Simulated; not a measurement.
## C2H4 on Mg(0001), hcp start, 2x2 cell: work function, bands and core levels

Wanted: core-level shifts and unfolded surface bands for C2H4 on Mg(0001), hcp start, 2x2 cell.

Calculated with an electronic-structure code; DFT, PBE, plane-wave PAW, default files, scalar-relativistic.

### 1. The starting structure

The cell holds 4 atoms: 4 Mg. Cell: a = 3.190 Å, b = 3.190 Å, c = 22.785 Å, α = 90.0°, β = 90.0°, γ = 60.0°. It derives from Mg. Vacuum lies along c.

### 2. The clean face

The clean face is the reference for what the added atoms change.

File input.yaml:

```yaml
crystal:
  lattice:
    - [3.19, 0.0, 0.0]
    - [1.595, 2.7626210381, 0.0]
    - [0.0, 0.0, 22.785]
  atoms:
    - { symbol: Mg, position: [0.0, 0.0, 0.670836076] }
    - { symbol: Mg, position: [0.666666667, 0.666666667, 0.556945359] }
    - { symbol: Mg, position: [0.0, 0.0, 0.443054641] }
    - { symbol: Mg, position: [0.666666667, 0.666666667, 0.329163924] }
kpoints:
  mp_grid: { grid: [18, 18, 1] }
scf:
  occupations: { method: fermi_dirac, width: 0.05 }
  n_extra_bands: 12
hamiltonian:
  xc: pbe
  pseudopotentials: { kind: paw }
output:
  forces: true
  write_potential: true
  volumetric_format: []
  dos:
    projected: true
    de: 0.05
    e_range: [-30, 12]
    method: { smearing: { sigma: 0.1, scheme: gaussian } }
efield:
  axis: 3
  dipole_correction: true
relax:
  f_tol: 0.03
  max_steps: 50
  constraints: [{ sites: [2, 3] }]
```

The run is started by

```console
$ dft run input.yaml --threads 8 --pin off --max-ram 20480MiB --backend cpu --events-out ev --progress --plain --runs-dir out
```

Numbers of over 12 decimals in the logs are rounded to 6 here.

Log:

```text
scf.n_extra_bands = 12 over 20 filled bands (N_el = 40.0): the run solves 32 bands
Engine: dft, x86_64-unknown-linux-gnu
Pseudopotentials: kind: paw
Pseudopotential: Mg, paw, valence charge 10, recommended cutoff 420 eV (normal), Mg.paw
Functional definition: PBE
  parameter kappa = 0.804
  parameter beta = 0.066725
  exchange = pbe_x(kappa = kappa, mu = beta*pi^2/3)
  correlation = pbe_c(beta = beta)
Crystal: 4 atoms, lattice volume = 200.799 Å³
Basis set: ecut = 420 eV, 3977 PW (Γ), exchange–correlation on 48×48×320 points (8 copies of the dense FFT grid, shifted against one another)
Bands: 32, of which v1, the nominal top of the filled ones, is band 20 counted from 1 (19 counted from 0)
Symmetry: 6 space group operations
k-points: 37 of 324 (time reversal used)
Non-local potential: Mg, projectors of the file, l = 0: 3, l = 1: 2, l = 2: 1
PAW form: soft (Blöchl's): semilocal exchange-correlation on the pseudo side does not see the compensation charge
PAW one-centre angular grid: Mg, 110 points (default); XC on 64 Gauss nodes
Initial density: superposition of atomic densities (neutral atoms: chi_scale 0, normalization atom), corrected by the library's trained network
Initial wavefunctions: pseudopotential atomic-orbital guess
Functional: x = pbe(κ = 0.804, μ = 0.219515), c = pbe(β = 0.066725)
SCF iter   1: F=—  HF=-7694.609255 eV  |F-HF|=—  |Δ(HF+E_count)|=         —  Δρ=7.13e-4  dr2=4.73e-3  ethr=1.77e-3  p=0.000 e·Å  D=6.90e-14 V/Å  ΔV_dip=-0.00 eV  dr2_dipole=4.46e-8  V_vac-E_F(+/−)=3.83/3.83 eV  ⟨swp⟩=6.4  Hψ=6165  notcnv=0  defer=62
efield: sawtooth ramp at fractional position 0.9500 (placed from the atoms, in the widest stretch of the axis that holds none; the zero of the levels goes with the place), width 0.1000; the density the first Hamiltonian is built on has a dipole p = 0.000 e·Å; the dipole correction subtracts the counter field D = 6.90e-14 V/Å, which shifts the + side's vacuum level by -0.00 eV against the − side's; the planar-averaged density in the ramp window peaks in size at 5.0e-5 e/Å³
preconditioner: auto → LDOS  [metal: Δε(μ)=0.086 eV  Ē_g=7.186 eV  σ=0.050 eV  W_gap=0.35  n_scr=14 (ndim 8)  ℏωp=7.4 eV  f_vac=0.481  D(μ)=1.95/eV (n_scr^D=8)  β→1.0]
SCF iter   2: F=—  HF=-7694.609484 eV  |F-HF|=—  |Δ(HF+E_count)|=   2.28e-4  Δρ=2.75e-4  dr2=3.71e-4  ethr=1.18e-5  p=-0.000 e·Å  D=-3.93e-6 V/Å  ΔV_dip=0.00 eV  dr2_dipole=2.85e-8  V_vac-E_F(+/−)=3.79/3.79 eV  ⟨swp⟩=2.0  Hψ=1850  notcnv=0  defer=164
SCF iter   3: F=—  HF=-7694.609467 eV  |F-HF|=—  |Δ(HF+E_count)|=   1.61e-5  Δρ=1.05e-4  dr2=5.28e-5  ethr=9.26e-7  p=0.000 e·Å  D=2.18e-7 V/Å  ΔV_dip=-0.00 eV  dr2_dipole=3.44e-9  V_vac-E_F(+/−)=3.77/3.77 eV  ⟨swp⟩=3.0  Hψ=1891  notcnv=0  defer=164
iter 4 did not close the SCF: its close was put off for the readings that it lacked (scf_convergence_deferred on its scf_iter line)
SCF iter   4: F=-7694.609465 eV  HF=-7694.609464 eV  |F-HF|=4.17e-7  |Δ(HF+E_count)|=   3.18e-6  Δρ=1.62e-5  dr2=1.03e-6  ethr=1.32e-7  p=0.000 e·Å  D=8.18e-7 V/Å  ΔV_dip=-0.00 eV  dr2_dipole=2.40e-10  V_vac-E_F(+/−)=3.76/3.76 eV  ⟨swp⟩=3.0  Hψ=1864  notcnv=0  defer=164
iter 5 did not close the SCF: its close was put off for the readings that it lacked (scf_convergence_deferred on its scf_iter line)
SCF iter   5: F=-7694.609465 eV  HF=-7694.609465 eV  |F-HF|=2.46e-8  |Δ(HF+E_count)|=   7.02e-7  Δρ=4.33e-6  dr2=6.75e-8  ethr=2.57e-9  p=0.000 e·Å  D=1.79e-7 V/Å  ΔV_dip=-0.00 eV  dr2_dipole=3.47e-12  V_vac-E_F(+/−)=3.76/3.76 eV  ⟨swp⟩=2.1  Hψ=1616  notcnv=0  defer=164
SCF iter   6: F=-7694.609465 eV  HF=-7694.609465 eV  |F-HF|=2.17e-9  |Δ(HF+E_count)|=  2.56e-10  Δρ=1.92e-6  dr2=4.50e-9  ethr=1.69e-10  p=-0.000 e·Å  D=-4.77e-9 V/Å  ΔV_dip=0.00 eV  dr2_dipole=1.78e-12  V_vac-E_F(+/−)=3.76/3.76 eV  ⟨swp⟩=11.4  Hψ=7279  notcnv=0
SCF 1 converged in 6 iterations: F = -7694.609465 eV  dr2 = 4.50e-9
  greatest PAW one-centre occupation: 1.000 electrons in one spin orbital (limit 2), on the Mg atom at site 1 (counted from 0), in its partial waves of l = 0
relax step   1: F+E_penalty+E_count = -7694.60946500 eV  Δ(F+E_penalty+E_count) = +0.000e0 eV  max|allowed force component| = 4.974e-2 eV/Å  Δτ_max = 0.0000 Å  (6 SCF iters, dr2 threshold 2.25e-5 eV, accepted)
Initial density: handed on by an earlier stage of this run
Initial wavefunctions: those handed on with the density
iter 1 solved again at ethr=6.86e-6 eV; its pass at ethr=3.10e-3 eV (dr2=2.74e-3 eV) is discarded
SCF iter   1: F=—  HF=-7694.610401 eV  |F-HF|=—  |Δ(HF+E_count)|=         —  Δρ=2.56e-4  dr2=9.58e-4  ethr=6.86e-6  p=0.000 e·Å  D=2.41e-7 V/Å  ΔV_dip=-0.00 eV  dr2_dipole=1.75e-5  V_vac-E_F(+/−)=3.76/3.76 eV  ⟨swp⟩=2.4  Hψ=3967  notcnv=0  defer=173
efield: sawtooth ramp at fractional position 0.9500 (handed on by an earlier solve), width 0.1000; the density the first Hamiltonian is built on has a dipole p = 0.000 e·Å; the dipole correction subtracts the counter field D = 2.41e-7 V/Å, which shifts the + side's vacuum level by -0.00 eV against the − side's; the planar-averaged density in the ramp window peaks in size at 6.9e-6 e/Å³
preconditioner: auto → LDOS  [metal: Δε(μ)=0.022 eV  Ē_g=7.142 eV  σ=0.050 eV  W_gap=0.11  n_scr=14 (ndim 8)  ℏωp=7.4 eV  f_vac=0.478  D(μ)=2.05/eV (n_scr^D=8)  β→1.0]
SCF iter   2: F=—  HF=-7694.610331 eV  |F-HF|=—  |Δ(HF+E_count)|=   7.02e-5  Δρ=9.33e-5  dr2=1.14e-4  ethr=2.39e-6  p=-0.000 e·Å  D=-1.39e-4 V/Å  ΔV_dip=0.00 eV  dr2_dipole=2.04e-5  V_vac-E_F(+/−)=3.76/3.76 eV  ⟨swp⟩=1.8  Hψ=1146  notcnv=0  defer=173
SCF iter   3: F=—  HF=-7694.610330 eV  |F-HF|=—  |Δ(HF+E_count)|=   7.92e-7  Δρ=2.59e-5  dr2=5.73e-6  ethr=2.86e-7  p=0.000 e·Å  D=5.43e-5 V/Å  ΔV_dip=-0.00 eV  dr2_dipole=2.23e-8  V_vac-E_F(+/−)=3.76/3.76 eV  ⟨swp⟩=2.0  Hψ=1203  notcnv=0  defer=173
SCF iter   4: F=—  HF=-7694.610326 eV  |F-HF|=—  |Δ(HF+E_count)|=   4.62e-6  Δρ=5.63e-6  dr2=2.49e-7  ethr=1.43e-8  p=0.000 e·Å  D=1.01e-4 V/Å  ΔV_dip=-0.00 eV  dr2_dipole=2.32e-9  V_vac-E_F(+/−)=3.76/3.76 eV  ⟨swp⟩=2.0  Hψ=1154  notcnv=0  defer=173
SCF iter   5: F=-7694.610326 eV  HF=-7694.610326 eV  |F-HF|=3.85e-9  |Δ(HF+E_count)|=   4.16e-8  Δρ=1.44e-6  dr2=7.46e-9  ethr=2.50e-10  p=0.000 e·Å  D=1.30e-4 V/Å  ΔV_dip=-0.00 eV  dr2_dipole=9.58e-10  V_vac-E_F(+/−)=3.76/3.76 eV  ⟨swp⟩=13.9  Hψ=7284  notcnv=0
SCF 2 converged in 5 iterations: F = -7694.610326 eV  dr2 = 7.46e-9
  greatest PAW one-centre occupation: 1.000 electrons in one spin orbital (limit 2), on the Mg atom at site 2 (counted from 0), in its partial waves of l = 0
relax step   2: F+E_penalty+E_count = -7694.61032568 eV  Δ(F+E_penalty+E_count) = -8.607e-4 eV  max|allowed force component| = 1.373e-2 eV/Å  Δτ_max = 0.0300 Å  (5 SCF iters, accepted)
NSCF: frozen V_eff on 37 k-points
the band table was solved once a step of the walk had ended and its energy, with any forces and stress, was formed, with the checks that follow a solve (6766 applications of the Hamiltonian). They found nothing against the state; the energy, forces and stress were not computed again (output.eigenvalues in the input reference)
WARN: The output density's exchange-correlation potential varies sharply where the density is thin. Do not read a vacuum level from v_tot or v_xc, or from such a field of the output density. On a cell that repeats whose density bears no net charge and no dipole along the vacuum's axis use v_es (v_loc + v_h of the components); under efield.dipole_correction with no amplitude use v_es + v_field, which holds any externa [...]
SCF converged after 5 iterations
Free energy (F): -7694.610326 eV
Harris-Foulkes:  -7694.610326 eV  (|F-HF|=3.85e-9)
Internal energy: -7694.593863 eV  (E = F + TS)
E sigma→0 (E₀):  -7694.602094 eV
Entropy (-TS):   -0.016463 eV (-4.116 meV/atom)
Fermi energy:    0.592899 eV
Dipole field:    D = 0.000172 V/Å  (p = 0.000190 e·Å, saw-weighted, corrected)
Work function:   Φ+ = 3.7569 eV   Φ− = 3.7608 eV
Levels:          The Fermi level and band energies are counted from a zero that moves with the ramp; work functions are not
--- Per-component energies (eV) ---
  E_band       = -1631.482534
  E_kinetic    = 297.877345
  E_local      = -25631.497654  (includes V_loc(G=0)·N_el)
  E_nonlocal   = 383.031333
  E_hartree    = 11788.987781
  E_xc         = -112.358809
  E_vxc        = -144.879235  (∫ρ·V_xc dr)
  E_paw        = -1170.506755  (= ΣΔE_a)
  E_vpaw       = -113.982694  (= ΣTr[D̂ρ^β])
  E_aug_tail   = -0.000014  (compensation charges beyond the density's cutoff)
  E_efield     = 0.000000  (sawtooth field / dipole correction)
  E_vefield    = -0.000057  (∫n·V_field dr)
  E_ewald      = 6749.872910
  E_smearing   = -0.016463  (= −TS)
  E_closure    = -0.000000  (closes the sum)
  Σ components = -7694.610326   (vs F -7694.610326, Δ=0.00e0)
--- Forces (eV/Å), atoms counted from 1 ---
  atom   1  Mg     0.00000000    -0.00000000     0.01373064
  atom   2  Mg    -0.00000000     0.00000000    -0.01101544
  atom   3  Mg     0.00000000     0.00000000     0.04485264
  atom   4  Mg    -0.00000000     0.00000000    -0.04757124
  max |Σ_I F_I| component: 3.39e-6 eV/Å
--- Band table (eV; the first three rows and the last of 37) ---
  k-point 0: bands = [... 16 lower, -6.0067, -5.2160, -3.9274, -2.1723, -0.4125, 1.7848, 3.3578, 4.3668, ... 8 higher]
  k-point 1: bands = [... 16 lower, -5.9456, -5.1553, -3.8673, -2.1125, -0.3558, 1.8422, 3.4164, 4.4257, ... 8 higher]
  k-point 2: bands = [... 16 lower, -5.7626, -4.9735, -3.6872, -1.9334, -0.1855, 2.0136, 3.5914, 4.6018, ... 8 higher]
  k-point 36: bands = [... 16 lower, 0.2973, 0.3234, 0.3321, 1.0002, 1.0056, 1.0143, 2.1722, 2.8225, ... 8 higher]
--- Relaxed structure (2 steps of the walk, 2 accepted, 0 SCFs on fresh bases) ---
  F+E_penalty+E_count = -7694.61032568 eV   max|allowed force component| = 1.373e-2 eV/Å
  atoms:
    - { symbol: Mg, position: [0, 0, 0.672154] }
    - { symbol: Mg, position: [0.666667, 0.666667, 0.557087] }
    - { symbol: Mg, position: [0.0, 0.0, 0.443054641] }
    - { symbol: Mg, position: [0.666667, 0.666667, 0.329163924] }
```

It took 4.5 s on 8 threads of Intel Xeon at 2.60GHz (Ice Lake), shared host; peak memory 0.77 GiB.

Relaxation path:

```
step  energy less that of the first step (eV)  largest force component (eV/Å)
   1                                   0.0000                          0.0497
   2                                  -0.0009                          0.0137
```

The run keeps the 6 symmetry operations that it works with, so distortions that break them were not tested.

The atoms that moved most (Å):

```
atom     dx     dy     dz  length
 Mg1  0.000  0.000  0.030   0.030
```

Final coordinates:

```xyz
4
Lattice="3.1900 0.0000 0.0000 1.5950 2.7626 0.0000 0.0000 0.0000 22.7850" Properties=species:S:1:pos:R:3
Mg    0.0000    0.0000   15.3150
Mg    3.1900    1.8417   12.6932
Mg    0.0000    0.0000   10.0950
Mg    3.1900    1.8417    7.5000
```

Numbers from this step:

| Quantity | Value |
| --- | --- |
| free energy | -7694.6103 eV |
| energy at zero smearing | -7694.6021 eV |
| smearing term TS | 0.01646 eV |
| Fermi energy | 0.5929 eV |
| symmetry operations | 6 |
| zero of energy | Fermi level |
| share of occupied states in no projected shell | 0.2668 of the occupied states in the window |
| DOS at the Fermi level | 2.031 states/eV/cell |
| work function, upper face | 3.757 eV |
| work function, lower face | 3.760 eV |

The planar mean, electrostatic potential oscillates, so the rows of the table below give means over windows of 1 Å about each position, cut where the curve ends. Its maxima inside the range that stand out by 2 % of the span (Å: eV): 8.8: 0.937, 11.4: 0.989, 14.0: 1.01. Its minima: 7.5: -11.8, 10.1: -11.8, 12.7: -11.8, 15.4: -11.8.

From the Fermi level. Planar mean, electrostatic potential against z; means over each step:

z (Å), planar mean, electrostatic potential (eV) and a bar from the least value:
```
        0        3.8 ##############################
        1        3.8 ##############################
        2        3.8 ##############################
        3        3.8 ##############################
        4        3.7 ##############################
        5        3.6 ##############################
        6        2.2 ##########################
        7       -5.6 ########
        8       -5.5 ########
        9       -0.2 #####################
       10       -9.0 
       11       -1.2 ##################
       12       -3.3 #############
       13       -7.6 ###
       14        0.3 ######################
       15       -7.6 ###
       16       -3.4 #############
       17        2.7 ############################
       18        3.6 ##############################
       19        3.7 ##############################
       20        3.8 ##############################
       21        3.8 ##############################
       22        3.8 ##############################
```

The spectra weight each projected shell by its atomic cross section (Dirac–Hartree–Slater) and angular factor, for unpolarised light with the analyser at 54.7° from the beam. Broadening, on top of any smearing of the DOS itself: a Gaussian of 0.45 eV and a Lorentzian of 0.05 eV plus 0.08 times the binding energy (full widths), Fermi edge at 300 K. Each atom is damped by exp[−depth/(λ cos θ)], θ = 75° from the normal, λ from the universal curve. Curves are cut 10 eV under the photon energy, above any shell that the free atom's threshold puts out of reach, or at the lower edge of the window: 8.3 eV at 21.2 eV, 8.3 eV at 100 eV, 8.3 eV at 400 eV, 8.3 eV at 1486.7 eV and 8.3 eV at 9251.7 eV. Dipole terms alone, which is rough above 3 keV; no background, satellites or final-state effects.

How the area divides among the shells (%):

```
 shell  21.2 eV  100 eV  400 eV  1486.7 eV  9251.7 eV
 Mg 3s     89.6    83.2    92.3       97.5       99.5
Mg 3p*     10.4    16.8     7.7        2.5        0.5
```

Cross sections used, in Mb an electron:

```
 shell  21.2 eV  100 eV  400 eV  1486.7 eV  9251.7 eV
 Mg 3s     0.12   0.029  0.0030     1.8e-4     1.4e-6
Mg 3p*    0.039   0.016  6.8e-4     1.3e-5     1.7e-8
```

At the Fermi level the DOS is 2.03 states/eV a cell.

(Part 1 of 4 ends here.)

[Logs are printed without paths, hosts, clocks, repeated set-up lines and the standing remarks that a program may print on its own settings, such as how far it seeks lower states.]

[Hosts, paths, dates, database ids (printed as entryN), source tags and the programs' standing remarks are cut or masked in the printed files.]

[Maps of the electrostatic potential energy from the program leave out the sawtooth potential of an applied field or a dipole correction, so their vacuum need not be flat; work functions include it.]
